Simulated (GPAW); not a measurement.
# 1T-IrSSe monolayer: work function by functional and basis

How far do functional and basis move the work function of 1T-IrSSe monolayer?

Main program and level: GPAW 26.7.0; GPAW, PAW setups; layer in a repeated cell with vacuum, relaxation of atoms and in-plane cell, in the first sound run; inputs show where later runs differ.

## 1. The starting structure

The cell holds 3 atoms: 1 Se, 1 Ir and 1 S. Its edges and angles: a = 3.456 Å, b = 3.456 Å, c = 18.709 Å, α = 90.0°, β = 90.0°, γ = 120.0°. Vacuum lies along c.

## 2. Relaxing the atoms

The atoms are relaxed first, since the surface dipole, and with it the work function, follows the positions of the outer layers.

The input, run.py:

```python
import json
import numpy as np
from ase import Atoms
from ase.filters import FrechetCellFilter
from ase.optimize import BFGS
from gpaw import GPAW, PW

slab = Atoms(
    ['Se', 'Ir', 'S'],
    positions=[
        [1.72798, 0.99765, 8.00000],
        [0.00000, 0.00000, 9.48792],
        [-0.00000, 1.99530, 10.70846]],
    cell=[[3.45596, 0.0, 0.0], [-1.72798, 2.99295, 0.0], [0.0, 0.0, 18.7085]],
    pbc=[True, True, True])

slab.calc = GPAW(mode=PW(600), xc='PBE', kpts={'size': (9, 9, 1), 'gamma': True},
                 occupations={'name': 'fermi-dirac', 'width': 0.05}, nbands='160%',
                 convergence={'density': 1e-05}, maxiter=200,
                 symmetry={'tolerance': 1e-3}, txt='slab.txt')
result = {}
# The in-plane cell is free; stress needs a cell that repeats along all three vectors
path = []
opt = BFGS(FrechetCellFilter(slab, mask=[1, 1, 0, 0, 0, 1]), maxstep=0.2)
opt.attach(lambda: path.append((slab.get_potential_energy(), slab.positions.tolist(), slab.get_forces().tolist())))
result['relaxed'] = bool(opt.run(fmax=0.02, steps=45))
result['path'] = path
result['cell'] = slab.cell.tolist()
print('in-plane lattice', slab.cell.cellpar().round(4)[[0, 1, 5]])
energy = slab.get_potential_energy()
fermi = slab.calc.get_fermi_level()
v = slab.calc.get_electrostatic_potential().mean((0, 1)) - fermi
n = slab.calc.get_pseudo_density().mean((0, 1))
L = slab.cell[2, 2]
z = np.arange(len(v)) * L / len(v)
low, high = slab.positions[:, 2].min(), slab.positions[:, 2].max()
below, above = np.interp([low - 5.8, high + 5.8], z, v)
slopes = [np.interp(x, z, np.gradient(v, z)) for x in (low - 5.8, high + 5.8)]
eps = np.array([[slab.calc.get_eigenvalues(k, s) for k in range(len(slab.calc.get_ibz_k_points()))]
                for s in range(slab.calc.get_number_of_spins())]) - fermi
top, bottom = eps[eps < 0].max(), eps[eps > 0].min()
dipole = slab.get_dipole_moment()[2]
print(f'energy {energy:.4f} eV, Fermi level {fermi:.4f} eV, dipole {dipole:.5f} e A')
print(f'potential 5.8 A off the faces, from the Fermi level: lower {below:.4f} eV, upper {above:.4f} eV')
print(f'slope of the potential there: lower {slopes[0]:.5f}, upper {slopes[1]:.5f} eV/A')
print(f'nearest levels on the mesh: {top:.4f} and {bottom:.4f} eV')
print('magnetic moment', round(slab.get_magnetic_moment(), 3))
result.update(energy=energy, fermi=fermi, dipole=dipole, below=below, above=above, slopes=slopes, edges=[top, bottom],
              z=z.tolist(), v=v.tolist(), n=n.tolist(), positions=slab.positions.tolist(),
              forces=slab.get_forces(apply_constraint=False).tolist(), moments=slab.get_magnetic_moments().tolist())
json.dump(result, open('result.json', 'w'))
```

Started as:

```sh
OMP_NUM_THREADS=1 OPENBLAS_NUM_THREADS=1 python run.py
```

The log of the run:

```text
Step          Energy          fmax
BFGS:    0      -17.481642        1.085936
BFGS:    1      -17.525087        0.823500
BFGS:    2      -17.591950        0.477762
BFGS:    3      -17.600018        0.540758
BFGS:    4      -17.629340        0.586908
BFGS:    5      -17.648518        0.530036
BFGS:    6      -17.658687        0.282475
BFGS:    7      -17.660892        0.137307
BFGS:    8      -17.661818        0.055313
BFGS:    9      -17.662064        0.017366
in-plane lattice [  3.6293   3.6293 120.    ]
energy -17.6525 eV, Fermi level -1.9532 eV, dipole 0.00174 e A
potential 5.8 A off the faces, from the Fermi level: lower 5.4720 eV, upper 5.4654 eV
slope of the potential there: lower 0.00140, upper 0.00143 eV/A
nearest levels on the mesh: -0.0535 and 0.1687 eV
magnetic moment 0.0
```

It took 6.5 min on 1 thread of Arm Neoverse V1, shared host; peak memory 0.39 GiB.

This step gave:

```
dipole along the normal                    : 0.001739 e·Å
levels nearest the Fermi level on the mesh : -0.05351, 0.1687 eV from the Fermi level
```

Electrostatic potential energy of an electron (without an applied field's), less the Fermi level, planar mean against z:

| z (Å) | electrostatic potential energy of an electron (without an applied field's), less the Fermi level, planar mean (eV) |
| --- | --- |
| 0 | 5.47 |
| 1 | 5.47 |
| 2 | 5.47 |
| 3 | 5.47 |
| 4 | 5.47 |
| 5 | 5.47 |
| 6 | 5.38 |
| 7 | 3.66 |
| 8 | -15.3 |
| 9 | -8.19 |
| 10 | -12.4 |
| 11 | -4.29 |
| 12 | 5.02 |
| 13 | 5.44 |
| 14 | 5.46 |
| 15 | 5.46 |
| 16 | 5.46 |
| 17 | 5.47 |
| 18 | 5.47 |

The pseudo valence density, planar mean by z:

| z (Å) | pseudo valence density, planar mean (e/Å³) |
| --- | --- |
| 0.00 | 0 |
| 0.52 | 0 |
| 1.04 | 0 |
| 1.56 | 0 |
| 2.08 | 0 |
| 2.43 | 0 |
| 2.94 | 0 |
| 3.46 | 3.7e-6 |
| 3.98 | 1.5e-5 |
| 4.50 | 6.5e-5 |
| 5.02 | 2.7e-4 |
| 5.54 | 0.00121 |
| 6.06 | 0.00544 |
| 6.58 | 0.0253 |
| 6.93 | 0.0693 |
| 7.45 | 0.246 |
| 7.97 | 0.219 |
| 8.49 | 0.444 |
| 9.01 | 0.618 |
| 9.53 | 1.39 |
| 10.05 | 0.735 |
| 10.57 | 0.402 |
| 11.09 | 0.293 |
| 11.61 | 0.0860 |
| 11.95 | 0.0293 |
| 12.47 | 0.00546 |
| 12.99 | 0.00103 |
| 13.51 | 2.0e-4 |
| 14.03 | 3.9e-5 |
| 14.55 | 8.4e-6 |
| 15.07 | 1.5e-6 |
| 15.59 | 0 |
| 16.11 | 0 |
| 16.46 | 0 |
| 16.98 | 0 |
| 17.50 | 0 |
| 18.02 | 0 |
| 18.54 | 0 |

The relaxation lowered the energy of the cell by 0.188 eV (energies extrapolated to zero smearing; the optimiser's log prints free energies). The largest force left on a free atom is 0.012 eV/Å.

## 3. Plane waves, PBE

With the geometry fixed, the planar mean of the potential gives the vacuum level on each side.

This step: GPAW, PAW setups; slab in vacuum (GPAW 26.7.0).

The cell differs from the one that the last finished run ended in (c 18.709 → 18.482 Å).

Edit run.py of step 2 so:

```diff
@@ -3,4 +3,2 @@
 from ase import Atoms
-from ase.filters import FrechetCellFilter
-from ase.optimize import BFGS
 from gpaw import GPAW, PW
@@ -10,21 +8,14 @@
     positions=[
-        [1.72798, 0.99765, 8.00000],
-        [0.00000, 0.00000, 9.48792],
-        [-0.00000, 1.99530, 10.70846]],
-    cell=[[3.45596, 0.0, 0.0], [-1.72798, 2.99295, 0.0], [0.0, 0.0, 18.7085]],
-    pbc=[True, True, True])
+        [1.81465, 1.04769, 8.00000],
+        [0.00000, -0.00000, 9.43302],
+        [-0.00000, 2.09538, 10.48169]],
+    cell=[[3.6293, 0.0, 0.0], [-1.81465, 3.14307, 0.0], [0.0, 0.0, 18.4817]],
+    pbc=[True, True, False])
 
-slab.calc = GPAW(mode=PW(600), xc='PBE', kpts={'size': (9, 9, 1), 'gamma': True},
+slab.calc = GPAW(mode=PW(400), xc='PBE', kpts={'size': (9, 9, 1), 'gamma': True},
                  occupations={'name': 'fermi-dirac', 'width': 0.05}, nbands='160%',
                  convergence={'density': 1e-05}, maxiter=200,
+                 poissonsolver={'dipolelayer': 'xy'},
                  symmetry={'tolerance': 1e-3}, txt='slab.txt')
 result = {}
-# The in-plane cell is free; stress needs a cell that repeats along all three vectors
-path = []
-opt = BFGS(FrechetCellFilter(slab, mask=[1, 1, 0, 0, 0, 1]), maxstep=0.2)
-opt.attach(lambda: path.append((slab.get_potential_energy(), slab.positions.tolist(), slab.get_forces().tolist())))
-result['relaxed'] = bool(opt.run(fmax=0.02, steps=45))
-result['path'] = path
-result['cell'] = slab.cell.tolist()
-print('in-plane lattice', slab.cell.cellpar().round(4)[[0, 1, 5]])
 energy = slab.get_potential_energy()
```

The log of the run:

```text
energy -17.5881 eV, Fermi level -1.9111 eV, dipole 0.00133 e A
potential 5.8 A off the faces, from the Fermi level: lower 5.4801 eV, upper 5.4603 eV
slope of the potential there: lower -0.00002, upper 0.00005 eV/A
nearest levels on the mesh: -0.0535 and 0.1687 eV
magnetic moment 0.0
```

Run time: 27 s. Hardware: 1 thread; peak memory 0.19 GiB.

Numbers from this step:

* dipole along the normal: 0.001329 e·Å
* levels nearest the Fermi level on the mesh: -0.05353, 0.1687 eV from the Fermi level
* upper work function: 5.460 eV
* lower work function: 5.480 eV

The electrostatic potential energy of an electron (without an applied field's), less the Fermi level, planar mean by z:

| z (Å) | electrostatic potential energy of an electron (without an applied field's), less the Fermi level, planar mean (eV) |
| --- | --- |
| 0 | 5.47 |
| 1 | 5.48 |
| 2 | 5.48 |
| 3 | 5.48 |
| 4 | 5.48 |
| 5 | 5.47 |
| 6 | 5.35 |
| 7 | 3.09 |
| 8 | -16.2 |
| 9 | -9.91 |
| 10 | -11.9 |
| 11 | -2.08 |
| 12 | 5.13 |
| 13 | 5.45 |
| 14 | 5.46 |
| 15 | 5.46 |
| 16 | 5.46 |
| 17 | 5.46 |
| 18 | 5.46 |

The pseudo valence density, planar mean by z:

| z (Å) | pseudo valence density, planar mean (e/Å³) |
| --- | --- |
| 0.00 | 0 |
| 0.62 | 0 |
| 1.23 | 0 |
| 1.85 | 0 |
| 2.46 | 1.7e-6 |
| 3.08 | 0 |
| 3.70 | 9.5e-6 |
| 4.31 | 4.9e-5 |
| 5.13 | 4.9e-4 |
| 5.75 | 0.00286 |
| 6.37 | 0.0176 |
| 6.98 | 0.104 |
| 7.60 | 0.322 |
| 8.21 | 0.334 |
| 8.83 | 0.550 |
| 9.45 | 1.39 |
| 10.06 | 0.649 |
| 10.68 | 0.369 |
| 11.29 | 0.158 |
| 11.91 | 0.0248 |
| 12.53 | 0.00339 |
| 13.14 | 4.8e-4 |
| 13.96 | 3.8e-5 |
| 14.58 | 4.6e-6 |
| 15.20 | 1.5e-6 |
| 15.81 | 0 |
| 16.43 | 0 |
| 17.04 | 0 |
| 17.66 | 0 |
| 18.28 | 0 |

The potential is flat to 4.7e-5 eV/Å where it is read, so the vacuum is wide enough.

## 4. Self-consistent run: xc = "RPBE"

The same geometry under RPBE, to see how far the functional moves the levels against the vacuum.

Edit run.py of step 3 so:

```diff
@@ -14,3 +14,3 @@
 
-slab.calc = GPAW(mode=PW(400), xc='PBE', kpts={'size': (9, 9, 1), 'gamma': True},
+slab.calc = GPAW(mode=PW(400), xc='RPBE', kpts={'size': (9, 9, 1), 'gamma': True},
                  occupations={'name': 'fermi-dirac', 'width': 0.05}, nbands='160%',
```

The log of the run:

```text
energy -16.3977 eV, Fermi level -1.8294 eV, dipole 0.00057 e A
potential 5.8 A off the faces, from the Fermi level: lower 5.3918 eV, upper 5.3840 eV
slope of the potential there: lower -0.00002, upper 0.00005 eV/A
nearest levels on the mesh: -0.0542 and 0.1687 eV
magnetic moment 0.0
```

Elapsed: 28 s, on 1 thread; peak memory 0.19 GiB.

Numbers from this step:

* dipole along the normal: 5.72e-4 e·Å
* levels nearest the Fermi level on the mesh: -0.05418, 0.1687 eV from the Fermi level
* upper work function: 5.384 eV
* lower work function: 5.392 eV

Table of electrostatic potential energy of an electron (without an applied field's), less the Fermi level, planar mean by z:

z (Å), electrostatic potential energy of an electron (without an applied field's), less the Fermi level, planar mean (eV) and a bar from the least value:
```
      0.0        5.4 ##############################
      0.5        5.4 ##############################
      1.0        5.4 ##############################
      1.5        5.4 ##############################
      2.0        5.4 ##############################
      2.5        5.4 ##############################
      3.0        5.4 ##############################
      3.5        5.4 ##############################
      4.0        5.4 ##############################
      4.5        5.4 ##############################
      5.0        5.4 ##############################
      5.5        5.4 ##############################
      6.0        5.3 ##############################
      6.5        4.8 #############################
      7.0        3.0 ###########################
      7.5       -4.3 #################
      8.0      -16.3 
      8.5       -7.5 ############
      9.0      -10.0 #########
      9.5      -16.6 
     10.0      -12.0 ######
     10.5      -14.9 ##
     11.0       -2.2 ####################
     11.5        3.8 ############################
     12.0        5.1 ##############################
     12.5        5.3 ##############################
     13.0        5.4 ##############################
     13.5        5.4 ##############################
     14.0        5.4 ##############################
     14.5        5.4 ##############################
     15.0        5.4 ##############################
     15.5        5.4 ##############################
     16.0        5.4 ##############################
     16.5        5.4 ##############################
     17.0        5.4 ##############################
     17.5        5.4 ##############################
     18.0        5.4 ##############################
```

Pseudo valence density, planar mean against z:

z (Å), pseudo valence density, planar mean (e/Å³) and a bar from the least value:
```
     0.00       0.00 
     0.41       0.00 
     1.03       0.00 
     1.44       0.00 
     2.05       0.00 
     2.46       0.00 
     2.87       0.00 
     3.49       0.00 
     3.90       0.00 
     4.52       0.00 
     4.93       0.00 
     5.34       0.00 
     5.96       0.01 
     6.37       0.02 
     6.98       0.10 ##
     7.39       0.26 ######
     7.80       0.26 ######
     8.42       0.45 ##########
     8.83       0.55 ############
     9.45       1.39 ##############################
     9.86       0.85 ##################
    10.47       0.40 #########
    10.88       0.34 #######
    11.29       0.16 ###
    11.91       0.02 #
    12.32       0.01 
    12.94       0.00 
    13.35       0.00 
    13.76       0.00 
    14.37       0.00 
    14.79       0.00 
    15.40       0.00 
    15.81       0.00 
    16.22       0.00 
    16.84       0.00 
    17.25       0.00 
    17.87       0.00 
    18.28       0.00
```

Force by atom:

| atom | x (eV/Å) | y (eV/Å) | z (eV/Å) | size |
| --- | --- | --- | --- | --- |
| Se1 | 0.000 | 0.000 | -0.214 | 0.214 |
| Ir2 | 0.000 | 0.000 | -0.031 | 0.031 |
| S3 | 0.000 | 0.000 | 0.245 | 0.245 |

The upper face's work function is 5.384 eV, against 5.460 eV in the first plane-wave PBE run at this geometry.

## 5. Self-consistent run: xc = "vdW-DF2"

The same geometry under vdW-DF2, to see how far the functional moves the levels against the vacuum (the van der Waals functionals take revPBE setups).

Edit run.py of step 4 so:

```diff
@@ -14,3 +14,3 @@
 
-slab.calc = GPAW(mode=PW(400), xc='RPBE', kpts={'size': (9, 9, 1), 'gamma': True},
+slab.calc = GPAW(mode=PW(400), xc='vdW-DF2', kpts={'size': (9, 9, 1), 'gamma': True},
                  occupations={'name': 'fermi-dirac', 'width': 0.05}, nbands='160%',
```

The log of the run:

```text
energy -266.1866 eV, Fermi level -2.1677 eV, dipole 0.00573 e A
potential 5.8 A off the faces, from the Fermi level: lower 5.8852 eV, upper 5.7956 eV
slope of the potential there: lower -0.00009, upper 0.00008 eV/A
nearest levels on the mesh: -0.0551 and 0.1624 eV
magnetic moment 0.0
```

Elapsed: 37 s, on 1 thread; peak memory 0.34 GiB.

Numbers from this step:

| Quantity | Value |
| --- | --- |
| dipole along the normal | 0.005728 e·Å |
| levels nearest the Fermi level on the mesh | -0.05511, 0.1624 eV from the Fermi level |
| upper work function | 5.796 eV |
| lower work function | 5.885 eV |

The upper face's work function is 5.796 eV, against 5.460 eV in the first plane-wave PBE run at this geometry.

## 6. Self-consistent run: xc = "LDA"

The same geometry under LDA, to see how far the functional moves the levels against the vacuum.

Edit run.py of step 5 so:

```diff
@@ -14,3 +14,3 @@
 
-slab.calc = GPAW(mode=PW(400), xc='vdW-DF2', kpts={'size': (9, 9, 1), 'gamma': True},
+slab.calc = GPAW(mode=PW(400), xc='LDA', kpts={'size': (9, 9, 1), 'gamma': True},
                  occupations={'name': 'fermi-dirac', 'width': 0.05}, nbands='160%',
```

The log of the run:

```text
energy -20.1527 eV, Fermi level -2.1415 eV, dipole 0.00262 e A
potential 5.8 A off the faces, from the Fermi level: lower 5.7107 eV, upper 5.6704 eV
slope of the potential there: lower -0.00002, upper 0.00005 eV/A
nearest levels on the mesh: -0.0515 and 0.1681 eV
magnetic moment 0.0
```

It took 25 s on 1 thread; peak memory 0.19 GiB.

This step gave:

```
dipole along the normal                    : 0.002618 e·Å
levels nearest the Fermi level on the mesh : -0.05148, 0.1681 eV from the Fermi level
upper work function                        : 5.670 eV
lower work function                        : 5.711 eV
```

Table of electrostatic potential energy of an electron (without an applied field's), less the Fermi level, planar mean by z:

| z (Å) | electrostatic potential energy of an electron (without an applied field's), less the Fermi level, planar mean (eV) |
| --- | --- |
| 0 | 5.69 |
| 1 | 5.71 |
| 2 | 5.71 |
| 3 | 5.71 |
| 4 | 5.71 |
| 5 | 5.70 |
| 6 | 5.58 |
| 7 | 3.32 |
| 8 | -16.0 |
| 9 | -9.62 |
| 10 | -11.7 |
| 11 | -1.88 |
| 12 | 5.34 |
| 13 | 5.66 |
| 14 | 5.67 |
| 15 | 5.67 |
| 16 | 5.67 |
| 17 | 5.67 |
| 18 | 5.67 |

The upper face's work function is 5.670 eV, against 5.460 eV in the first plane-wave PBE run at this geometry.

## 7. Self-consistent run: xc = "revPBE"

The same geometry under revPBE, to see how far the functional moves the levels against the vacuum.

Edit run.py of step 6 so:

```diff
@@ -14,3 +14,3 @@
 
-slab.calc = GPAW(mode=PW(400), xc='LDA', kpts={'size': (9, 9, 1), 'gamma': True},
+slab.calc = GPAW(mode=PW(400), xc='revPBE', kpts={'size': (9, 9, 1), 'gamma': True},
                  occupations={'name': 'fermi-dirac', 'width': 0.05}, nbands='160%',
```

The log of the run:

```text
energy -16.5724 eV, Fermi level -1.8320 eV, dipole 0.00052 e A
potential 5.8 A off the faces, from the Fermi level: lower 5.3866 eV, upper 5.3795 eV
slope of the potential there: lower -0.00002, upper 0.00005 eV/A
nearest levels on the mesh: -0.0541 and 0.1688 eV
magnetic moment 0.0
```

The job ended after 27 s (1 thread; peak memory 0.2 GiB).

This step gave:

- dipole along the normal: 5.23e-4 e·Å
- levels nearest the Fermi level on the mesh: -0.05407, 0.1688 eV from the Fermi level
- upper work function: 5.380 eV
- lower work function: 5.387 eV

The upper face's work function is 5.380 eV, against 5.460 eV in the first plane-wave PBE run at this geometry.

## 8. OptPBE vdW: xc = "optPBE-vdW"

The same geometry under optPBE-vdW, to see how far the functional moves the levels against the vacuum (the van der Waals functionals take revPBE setups).

Edit run.py of step 7 so:

```diff
@@ -14,3 +14,3 @@
 
-slab.calc = GPAW(mode=PW(400), xc='revPBE', kpts={'size': (9, 9, 1), 'gamma': True},
+slab.calc = GPAW(mode=PW(400), xc='optPBE-vdW', kpts={'size': (9, 9, 1), 'gamma': True},
                  occupations={'name': 'fermi-dirac', 'width': 0.05}, nbands='160%',
```

The log of the run:

```text
energy -51.0679 eV, Fermi level -2.0922 eV, dipole 0.00306 e A
potential 5.8 A off the faces, from the Fermi level: lower 5.7253 eV, upper 5.6780 eV
slope of the potential there: lower -0.00002, upper 0.00005 eV/A
nearest levels on the mesh: -0.0561 and 0.1659 eV
magnetic moment 0.0
```

The job ended after 37 s (1 thread; peak memory 0.34 GiB).

This step gave:

```
dipole along the normal                    : 0.003061 e·Å
levels nearest the Fermi level on the mesh : -0.05611, 0.1659 eV from the Fermi level
upper work function                        : 5.678 eV
lower work function                        : 5.725 eV
```

Table of electrostatic potential energy of an electron (without an applied field's), less the Fermi level, planar mean by z:

| z (Å) | electrostatic potential energy of an electron (without an applied field's), less the Fermi level, planar mean (eV) |
| --- | --- |
| 0 | 5.70 |
| 1 | 5.73 |
| 2 | 5.73 |
| 3 | 5.73 |
| 4 | 5.72 |
| 5 | 5.71 |
| 6 | 5.57 |
| 7 | 3.22 |
| 8 | -16.2 |
| 9 | -9.90 |
| 10 | -11.9 |
| 11 | -2.01 |
| 12 | 5.31 |
| 13 | 5.66 |
| 14 | 5.68 |
| 15 | 5.68 |
| 16 | 5.68 |
| 17 | 5.68 |
| 18 | 5.68 |

The upper face's work function is 5.678 eV, against 5.460 eV in the first plane-wave PBE run at this geometry.

[end of part 1 of 2]

[Logs are printed without paths, hosts, clocks, repeated set-up lines and the standing remarks that a program may print on its own settings, such as how far it seeks lower states.]

[Hosts, paths, dates, database ids (printed as entryN), source tags and the programs' standing remarks are cut or masked in the printed files.]
